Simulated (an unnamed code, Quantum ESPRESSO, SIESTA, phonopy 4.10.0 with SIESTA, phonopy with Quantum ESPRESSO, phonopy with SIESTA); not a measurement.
# Li3TeCl (Pm-3m): converging finite-displacement phonons, part 2 of 3

Wanted: convergence of finite-displacement phonons of Li3TeCl (Pm-3m).

Quantum ESPRESSO 7.5; DFT PBEsol, plane waves, GBRV ultrasoft pseudopotentials (first level; the others are named where they enter).

So far, highest optical zone-centre mode (no LO-TO term) (cm⁻¹): step 5 (force constants by phonopy, Quantum ESPRESSO PBEsol (own …) 511.

The structure was built from a prototype and need not be the compound's stable phase.

## (7) From forces to phonons, energy shift 0.001 Ry

Level of this step: DFT PBEsol, numerical atomic orbitals (TZP), PseudoDojo norm-conserving pseudopotentials converted to PSML (phonopy 4.10.0 with SIESTA).

Contents of phonons.py:

```python
import numpy as np
import phonopy

ph = phonopy.load('phonopy_disp.yaml', produce_fc=False, is_nac=False)
f = np.load('forces.npy')
ph.forces = f - f.mean(axis=1, keepdims=True)
ph.produce_force_constants()
ph.symmetrize_force_constants()
ph.run_qpoints([[0, 0, 0]])
print('THz', np.round(ph.qpoints.frequencies[0], 3))
ph.set_irreps([0, 0, 0], degeneracy_tolerance=0.05)
ph.show_irreps()
```

Started as:

```sh
$ python phonons.py
```

Log:

```text
THz [-5.27  -5.27  -5.27  -4.813 -4.813 -4.813 -0.     0.     0.     2.266
  2.266  2.266 16.016 16.016 16.016]

-------------------------------
  Irreducible representations
-------------------------------
q-point: [0. 0. 0.]
Point group: m-3m
Point group at q-point: m-3m

Original rotation matrices:

     1         2         3         4         5         6
 --------  --------  --------  --------  --------  --------
  1  0  0  -1  0  0   0 -1  0   0  1  0  -1  0  0   1  0  0
  0  1  0   0 -1  0   1  0  0  -1  0  0   0 -1  0   0  1  0
  0  0  1   0  0 -1   0  0  1   0  0 -1   0  0  1   0  0 -1

     7         8         9        10        11        12
 --------  --------  --------  --------  --------  --------
[...]
13        14        15        16        17        18
 --------  --------  --------  --------  --------  --------
[...]
37        38        39        40        41        42
[...]
43        44        45        46        47        48
[...]
Transformation matrix:

 1.000  0.000  0.000
 0.000  1.000  0.000
[...]
C2        sgd       C3        S6        C4        S4
[...]
C3        S6        C2        sgd       C3        S6
[...]
C4        S4        C3        S6        C4        S4
[...]
C3        S6        C2        sgd       C3        S6
 --------  --------  --------  --------  --------  --------
[...]
C2        sgd       C3        S6        C4        S4
 --------  --------  --------  --------  --------  --------
[...]
0  0 -1   0  0  1   0  0 -1   0  0  1   0  0 -1   0  0  1
  0 -1  0   0  1  0  -1  0  0   1  0  0   0  1  0   0 -1  0

Character table:

  1 (  -5.270): T1u
    ( 3,   0.0) ( 3, 180.0) ( 1,   0.0) ( 1, 180.0) ( 1, 180.0) ( 1,   0.0)
    ( 1,   0.0) ( 1, 180.0) ( 1, 180.0) ( 1,   0.0) ( 1, 180.0) ( 1,   0.0)
    ( 1, 180.0) ( 1,   0.0) ( 1, 180.0) ( 1,   0.0) ( 0,   0.0) ( 0,   0.0)
[...]
4 (  -4.813): T2u
[...]
7 (  -0.000): T1u
[...]
10 (   2.266): T1u
[...]
13 (  16.016): T1u
[...]
( 0,   0.0) ( 0,   0.0) ( 1, 180.0) ( 1,   0.0) ( 0,   0.0) ( 0,   0.0)
    ( 1, 180.0) ( 1,   0.0) ( 0,   0.0) ( 0,   0.0) ( 1,   0.0) ( 1, 180.0)
```

The highest optical mode goes from 511 cm⁻¹ in the first run to 534 cm⁻¹ in the same cell.

## (8) Side by side: Quantum ESPRESSO PBEsol GBRV ultrasoft 45 (own cell) and SIESTA PBEsol TZP, shift 0.001 Ry

Both runs label their modes, so like is set beside like.

Numbers from this step:

- root-mean-square difference: 11.49 cm⁻¹
- largest difference: 22.78 cm⁻¹

Optical modes, paired by symmetry label. Frequencies side by side, by row:

```tsv
q (reciprocal lattice)	mode	Quantum ESPRESSO PBEsol GBRV ultrasoft 45 (own cell) (cm⁻¹)	SIESTA PBEsol TZP, shift 0.001 Ry (cm⁻¹)
0 0 0	1	-175.6	-175.8
0 0 0	2	-175.6	-175.8
0 0 0	3	-175.6	-175.8
0 0 0	4	-162.4	-160.6
0 0 0	5	-162.4	-160.6
0 0 0	6	-162.4	-160.6
0 0 0	10	73.14	75.59
0 0 0	11	73.14	75.59
0 0 0	12	73.14	75.59
0 0 0	13	511.5	534.2
0 0 0	14	511.5	534.2
0 0 0	15	511.5	534.2
```

The largest difference on the solved modes is 22.8 cm⁻¹, 4.5 % of the first level's highest frequency, on a mode that goes from 511 to 534 cm⁻¹.

## (9) Forces on displaced atoms, energy shift 0.005 Ry

Contents of forces.py:

```python
import os
import numpy as np
from ase.io import read, write
from ase.units import Rydberg
from ase.calculators.siesta import Siesta
from ase.calculators.siesta.parameters import Species
from glob import glob

def calculator(label):
    return Siesta(label='siesta', directory=label, command='mpirun -n 4 siesta < PREFIX.fdf > PREFIX.out', xc='PBEsol', basis_set='TZP',
                  energy_shift=0.005 * Rydberg, mesh_cutoff=800 * Rydberg, spin='non-polarized', pseudo_path=os.path.abspath('pseudo'), symlink_pseudos=True,
                  species=[Species(symbol=e, basis_set='TZP', pseudopotential=e + '.psml') for e in ['Cl', 'Te', 'Li']],
                  fdf_arguments={'kgrid.MonkhorstPack': ['4 0 0 0.0', '0 4 0 0.0', '0 0 4 0.0'], 'SCF.DM.Tolerance': 1e-6, 'MaxSCFIterations': 200, 'SCF.MustConverge': True,
                                 'ElectronicTemperature': '0.01 eV', 'SCF.Mixer.Weight': 0.2, 'SCF.Mixer.History': 8, 'Diag.ParallelOverK': True, 'PAO.Polarization.NonPerturbative': True,
                                 'Grid.CellSampling': ['0.5 0.5 0.0', '0.5 0.0 0.5', '0.0 0.5 0.5']})

forces = []
for name in sorted(glob('POSCAR-*')):
    atoms = read(name, format='vasp')
    atoms.calc = calculator(name.replace('POSCAR', 'disp'))
    forces.append(atoms.get_forces())
    print(name, 'energy', round(atoms.get_potential_energy(), 6), 'eV  largest force', round(float(abs(forces[-1]).max()), 5), 'eV/A', flush=True)
np.save('forces.npy', np.array(forces))
```

Contents of POSCAR:

```
Cl Te Li
 1.0000000000000000
     5.1370454000000025    0.0000000000000000    0.0000000000000000
     0.0000000000000000    5.1370454000000025    0.0000000000000000
     0.0000000000000000    0.0000000000000000    5.1370454000000025
 Cl  Te  Li 
   1   1   3
Direct
  0.0000000000000000  0.0000000000000000  0.0000000000000000
  0.5000000000000000  0.5000000000000000  0.5000000000000000
  0.5000000000000000  0.5000000000000000  0.0000000000000000
  0.5000000000000000  0.0000000000000000  0.5000000000000000
  0.0000000000000000  0.5000000000000000  0.5000000000000000
```

Contents of displace.py:

```python
import phonopy
from phonopy.interface.calculator import read_crystal_structure, write_supercells_with_displacements

cell, info = read_crystal_structure('POSCAR', interface_mode='vasp')
ph = phonopy.Phonopy(cell, supercell_matrix=[1, 1, 1], primitive_matrix='P')
ph.generate_displacements(distance=0.02)
write_supercells_with_displacements('vasp', ph.supercell, ph.supercells_with_displacements)
ph.save('phonopy_disp.yaml')
print(len(ph.supercells_with_displacements), 'displaced supercells of', len(ph.supercell), 'atoms')
```

Started as:

```sh
$ python displace.py
$ python forces.py
```

Log:

```text
POSCAR-001 energy -3881.298415 eV  largest force 0.01222 eV/A
POSCAR-002 energy -3881.296995 eV  largest force 0.13168 eV/A
POSCAR-003 energy -3881.297696 eV  largest force 0.0998 eV/A
```

The largest force components lie between 0.012 and 0.13 eV/Å.

## (10) Force constants by phonopy, energy shift 0.005 Ry

phonons.py is that of step 7.

Started as:

```sh
$ python phonons.py
```

Log:

```text
THz [-6.014 -6.014 -6.014 -5.691 -5.691 -5.691 -0.    -0.     0.     1.951
  1.951  1.951 16.135 16.135 16.135]

-------------------------------
  Irreducible representations
-------------------------------
q-point: [0. 0. 0.]
Point group: m-3m
Point group at q-point: m-3m

Original rotation matrices:

     1         2         3         4         5         6
 --------  --------  --------  --------  --------  --------
  1  0  0  -1  0  0   0 -1  0   0  1  0  -1  0  0   1  0  0
  0  1  0   0 -1  0   1  0  0  -1  0  0   0 -1  0   0  1  0
  0  0  1   0  0 -1   0  0  1   0  0 -1   0  0  1   0  0 -1

     7         8         9        10        11        12
 --------  --------  --------  --------  --------  --------
[...]
13        14        15        16        17        18
 --------  --------  --------  --------  --------  --------
[...]
37        38        39        40        41        42
[...]
43        44        45        46        47        48
[...]
Transformation matrix:

 1.000  0.000  0.000
 0.000  1.000  0.000
[...]
C2        sgd       C3        S6        C4        S4
[...]
C3        S6        C2        sgd       C3        S6
[...]
C4        S4        C3        S6        C4        S4
[...]
C3        S6        C2        sgd       C3        S6
 --------  --------  --------  --------  --------  --------
[...]
C2        sgd       C3        S6        C4        S4
 --------  --------  --------  --------  --------  --------
[...]
0  0 -1   0  0  1   0  0 -1   0  0  1   0  0 -1   0  0  1
  0 -1  0   0  1  0  -1  0  0   1  0  0   0  1  0   0 -1  0

Character table:

  1 (  -6.014): T2u
    ( 3,   0.0) ( 3, 180.0) ( 1, 180.0) ( 1,   0.0) ( 1, 180.0) ( 1,   0.0)
    ( 1, 180.0) ( 1,   0.0) ( 1, 180.0) ( 1,   0.0) ( 1,   0.0) ( 1, 180.0)
    ( 1, 180.0) ( 1,   0.0) ( 1,   0.0) ( 1, 180.0) ( 0,   0.0) ( 0,   0.0)
[...]
4 (  -5.691): T1u
[...]
7 (  -0.000): T1u
[...]
10 (   1.951): T1u
[...]
13 (  16.135): T1u
[...]
( 0,   0.0) ( 0,   0.0) ( 1, 180.0) ( 1,   0.0) ( 0,   0.0) ( 0,   0.0)
    ( 1, 180.0) ( 1,   0.0) ( 0,   0.0) ( 0,   0.0) ( 1,   0.0) ( 1, 180.0)
```

The highest optical mode goes from 511 cm⁻¹ in the first run to 538 cm⁻¹ in the same cell.

## (11) The two compared: Quantum ESPRESSO PBEsol GBRV ultrasoft 45 (own cell) and SIESTA PBEsol TZP, shift 0.005 Ry

Numbers from this step:

| Item | Value |
| --- | --- |
| root-mean-square difference | 24.71 cm⁻¹ |
| largest difference | 38.21 cm⁻¹ |

Optical modes, paired by symmetry label. Frequencies side by side, by row:

```tsv
q (reciprocal lattice)	mode	Quantum ESPRESSO PBEsol GBRV ultrasoft 45 (own cell) (cm⁻¹)	SIESTA PBEsol TZP, shift 0.005 Ry (cm⁻¹)
0 0 0	1	-175.6	-189.8
0 0 0	2	-175.6	-189.8
0 0 0	3	-175.6	-189.8
0 0 0	4	-162.4	-200.6
0 0 0	5	-162.4	-200.6
0 0 0	6	-162.4	-200.6
0 0 0	10	73.14	65.08
0 0 0	11	73.14	65.08
0 0 0	12	73.14	65.08
0 0 0	13	511.5	538.2
0 0 0	14	511.5	538.2
0 0 0	15	511.5	538.2
```

The largest difference on the solved modes is 38.2 cm⁻¹, 7.5 % of the first level's highest frequency, on a mode that goes from 162i to 201i cm⁻¹.

## (12) Displaced cells, energy shift 0.01 Ry

forces.py: that of step 9 with these lines changed.

```diff
@@ -10,3 +10,3 @@
     return Siesta(label='siesta', directory=label, command='mpirun -n 4 siesta < PREFIX.fdf > PREFIX.out', xc='PBEsol', basis_set='TZP',
-                  energy_shift=0.005 * Rydberg, mesh_cutoff=800 * Rydberg, spin='non-polarized', pseudo_path=os.path.abspath('pseudo'), symlink_pseudos=True,
+                  energy_shift=0.01 * Rydberg, mesh_cutoff=800 * Rydberg, spin='non-polarized', pseudo_path=os.path.abspath('pseudo'), symlink_pseudos=True,
                   species=[Species(symbol=e, basis_set='TZP', pseudopotential=e + '.psml') for e in ['Cl', 'Te', 'Li']],
```

POSCAR is that of step 9.

displace.py is that of step 9.

Started as:

```sh
$ python displace.py
$ python forces.py
```

Log:

```text
POSCAR-001 energy -3880.316908 eV  largest force 0.01358 eV/A
POSCAR-002 energy -3880.315475 eV  largest force 0.1311 eV/A
POSCAR-003 energy -3880.316194 eV  largest force 0.09903 eV/A
```

The largest force components lie between 0.014 and 0.13 eV/Å.

## (13) Force constants by phonopy, energy shift 0.01 Ry

phonons.py is that of step 10.

Started as:

```sh
$ python phonons.py
```

Log:

```text
THz [-6.89  -6.89  -6.89  -5.999 -5.999 -5.999 -0.    -0.    -0.     1.982
  1.982  1.982 16.075 16.075 16.075]

-------------------------------
  Irreducible representations
-------------------------------
q-point: [0. 0. 0.]
Point group: m-3m
Point group at q-point: m-3m

Original rotation matrices:

     1         2         3         4         5         6
 --------  --------  --------  --------  --------  --------
  1  0  0  -1  0  0   0 -1  0   0  1  0  -1  0  0   1  0  0
  0  1  0   0 -1  0   1  0  0  -1  0  0   0 -1  0   0  1  0
  0  0  1   0  0 -1   0  0  1   0  0 -1   0  0  1   0  0 -1

     7         8         9        10        11        12
 --------  --------  --------  --------  --------  --------
[...]
13        14        15        16        17        18
 --------  --------  --------  --------  --------  --------
[...]
37        38        39        40        41        42
[...]
43        44        45        46        47        48
[...]
Transformation matrix:

 1.000  0.000  0.000
 0.000  1.000  0.000
[...]
C2        sgd       C3        S6        C4        S4
[...]
C3        S6        C2        sgd       C3        S6
[...]
C4        S4        C3        S6        C4        S4
[...]
C3        S6        C2        sgd       C3        S6
 --------  --------  --------  --------  --------  --------
[...]
C2        sgd       C3        S6        C4        S4
 --------  --------  --------  --------  --------  --------
[...]
0  0 -1   0  0  1   0  0 -1   0  0  1   0  0 -1   0  0  1
  0 -1  0   0  1  0  -1  0  0   1  0  0   0  1  0   0 -1  0

Character table:

  1 (  -6.890): T2u
    ( 3,   0.0) ( 3, 180.0) ( 1, 180.0) ( 1,   0.0) ( 1, 180.0) ( 1,   0.0)
    ( 1, 180.0) ( 1,   0.0) ( 1, 180.0) ( 1,   0.0) ( 1,   0.0) ( 1, 180.0)
    ( 1, 180.0) ( 1,   0.0) ( 1,   0.0) ( 1, 180.0) ( 0,   0.0) ( 0,   0.0)
[...]
4 (  -5.999): T1u
[...]
7 (   0.000): T1u
[...]
10 (   1.982): T1u
[...]
13 (  16.075): T1u
[...]
( 0,   0.0) ( 0,   0.0) ( 1, 180.0) ( 1,   0.0) ( 0,   0.0) ( 0,   0.0)
    ( 1, 180.0) ( 1,   0.0) ( 0,   0.0) ( 0,   0.0) ( 1,   0.0) ( 1, 180.0)
```

The highest optical mode goes from 511 cm⁻¹ in the first run to 536 cm⁻¹ in the same cell.

## (14) Side by side: Quantum ESPRESSO PBEsol GBRV ultrasoft 45 (own cell) and SIESTA PBEsol TZP, shift 0.01 Ry

Worked out from the results:

* root-mean-square difference: 38.1 cm⁻¹
* largest difference: 67.43 cm⁻¹

Optical modes, paired by symmetry label. Frequencies side by side, by row:

```tsv
q (reciprocal lattice)	mode	Quantum ESPRESSO PBEsol GBRV ultrasoft 45 (own cell) (cm⁻¹)	SIESTA PBEsol TZP, shift 0.01 Ry (cm⁻¹)
0 0 0	1	-175.6	-200.1
0 0 0	2	-175.6	-200.1
0 0 0	3	-175.6	-200.1
0 0 0	4	-162.4	-229.8
0 0 0	5	-162.4	-229.8
0 0 0	6	-162.4	-229.8
0 0 0	10	73.14	66.12
0 0 0	11	73.14	66.12
0 0 0	12	73.14	66.12
0 0 0	13	511.5	536.2
0 0 0	14	511.5	536.2
0 0 0	15	511.5	536.2
```

The largest difference on the solved modes is 67.4 cm⁻¹, 13 % of the first level's highest frequency, on a mode that goes from 162i to 230i cm⁻¹.

## (15) Forces on displaced atoms, energy shift 0.02 Ry

forces.py: that of step 12 with these lines changed.

```diff
@@ -10,3 +10,3 @@
     return Siesta(label='siesta', directory=label, command='mpirun -n 4 siesta < PREFIX.fdf > PREFIX.out', xc='PBEsol', basis_set='TZP',
-                  energy_shift=0.01 * Rydberg, mesh_cutoff=800 * Rydberg, spin='non-polarized', pseudo_path=os.path.abspath('pseudo'), symlink_pseudos=True,
+                  energy_shift=0.02 * Rydberg, mesh_cutoff=800 * Rydberg, spin='non-polarized', pseudo_path=os.path.abspath('pseudo'), symlink_pseudos=True,
                   species=[Species(symbol=e, basis_set='TZP', pseudopotential=e + '.psml') for e in ['Cl', 'Te', 'Li']],
```

POSCAR is that of step 12.

displace.py is that of step 12.

Started as:

```sh
$ python displace.py
$ python forces.py
```

Log:

```text
POSCAR-001 energy -3878.192757 eV  largest force 0.01878 eV/A
POSCAR-002 energy -3878.191351 eV  largest force 0.12156 eV/A
POSCAR-003 energy -3878.192073 eV  largest force 0.09044 eV/A
```

The largest force components lie between 0.019 and 0.12 eV/Å.

## (16) Force constants by phonopy, energy shift 0.02 Ry

phonons.py is that of step 13.

Started as:

```sh
$ python phonons.py
```

Log:

```text
THz [-8.145 -8.145 -8.145 -6.761 -6.761 -6.761 -0.    -0.     0.     2.091
  2.091  2.091 15.36  15.36  15.36 ]

-------------------------------
  Irreducible representations
-------------------------------
q-point: [0. 0. 0.]
Point group: m-3m
Point group at q-point: m-3m

Original rotation matrices:

     1         2         3         4         5         6
 --------  --------  --------  --------  --------  --------
  1  0  0  -1  0  0   0 -1  0   0  1  0  -1  0  0   1  0  0
  0  1  0   0 -1  0   1  0  0  -1  0  0   0 -1  0   0  1  0
  0  0  1   0  0 -1   0  0  1   0  0 -1   0  0  1   0  0 -1

     7         8         9        10        11        12
 --------  --------  --------  --------  --------  --------
[...]
13        14        15        16        17        18
 --------  --------  --------  --------  --------  --------
[...]
37        38        39        40        41        42
[...]
43        44        45        46        47        48
[...]
Transformation matrix:

 1.000  0.000  0.000
 0.000  1.000  0.000
[...]
C2        sgd       C3        S6        C4        S4
[...]
C3        S6        C2        sgd       C3        S6
[...]
C4        S4        C3        S6        C4        S4
[...]
C3        S6        C2        sgd       C3        S6
 --------  --------  --------  --------  --------  --------
[...]
C2        sgd       C3        S6        C4        S4
 --------  --------  --------  --------  --------  --------
[...]
0  0 -1   0  0  1   0  0 -1   0  0  1   0  0 -1   0  0  1
  0 -1  0   0  1  0  -1  0  0   1  0  0   0  1  0   0 -1  0

Character table:

  1 (  -8.145): T2u
    ( 3,   0.0) ( 3, 180.0) ( 1, 180.0) ( 1,   0.0) ( 1, 180.0) ( 1,   0.0)
    ( 1, 180.0) ( 1,   0.0) ( 1, 180.0) ( 1,   0.0) ( 1,   0.0) ( 1, 180.0)
    ( 1, 180.0) ( 1,   0.0) ( 1,   0.0) ( 1, 180.0) ( 0,   0.0) ( 0,   0.0)
[...]
4 (  -6.761): T1u
[...]
7 (  -0.000): T1u
[...]
10 (   2.091): T1u
[...]
13 (  15.360): T1u
[...]
( 0,   0.0) ( 0,   0.0) ( 1, 180.0) ( 1,   0.0) ( 0,   0.0) ( 0,   0.0)
    ( 1, 180.0) ( 1,   0.0) ( 0,   0.0) ( 0,   0.0) ( 1,   0.0) ( 1, 180.0)
```

The highest optical mode goes from 511.5 cm⁻¹ in the first run to 512.3 cm⁻¹ in the same cell.

## (17) Side by side: Quantum ESPRESSO PBEsol GBRV ultrasoft 45 (own cell) and SIESTA PBEsol TZP, shift 0.02 Ry

Numbers from this step:

- root-mean-square difference: 60.09 cm⁻¹
- largest difference: 109.3 cm⁻¹

Optical modes, paired by symmetry label. Frequencies side by side, by row:

```tsv
q (reciprocal lattice)	mode	Quantum ESPRESSO PBEsol GBRV ultrasoft 45 (own cell) (cm⁻¹)	SIESTA PBEsol TZP, shift 0.02 Ry (cm⁻¹)
0 0 0	1	-175.6	-225.5
0 0 0	2	-175.6	-225.5
0 0 0	3	-175.6	-225.5
0 0 0	4	-162.4	-271.7
0 0 0	5	-162.4	-271.7
0 0 0	6	-162.4	-271.7
0 0 0	10	73.14	69.75
0 0 0	11	73.14	69.75
0 0 0	12	73.14	69.75
0 0 0	13	511.5	512.3
0 0 0	14	511.5	512.3
0 0 0	15	511.5	512.3
```

The largest difference on the solved modes is 109.3 cm⁻¹, 21 % of the first level's highest frequency, on a mode that goes from 162i to 272i cm⁻¹.

[end of part 2 of 3]

[Host names and launcher messages were left out of these logs when they were recorded.]

[Logs are printed without paths, hosts, clocks, repeated set-up lines and the standing remarks that a program may print on its own settings, such as how far it seeks lower states.]

[Hosts, paths, dates, database ids (printed as entryN), source tags and the programs' standing remarks are cut or masked in the printed files.]
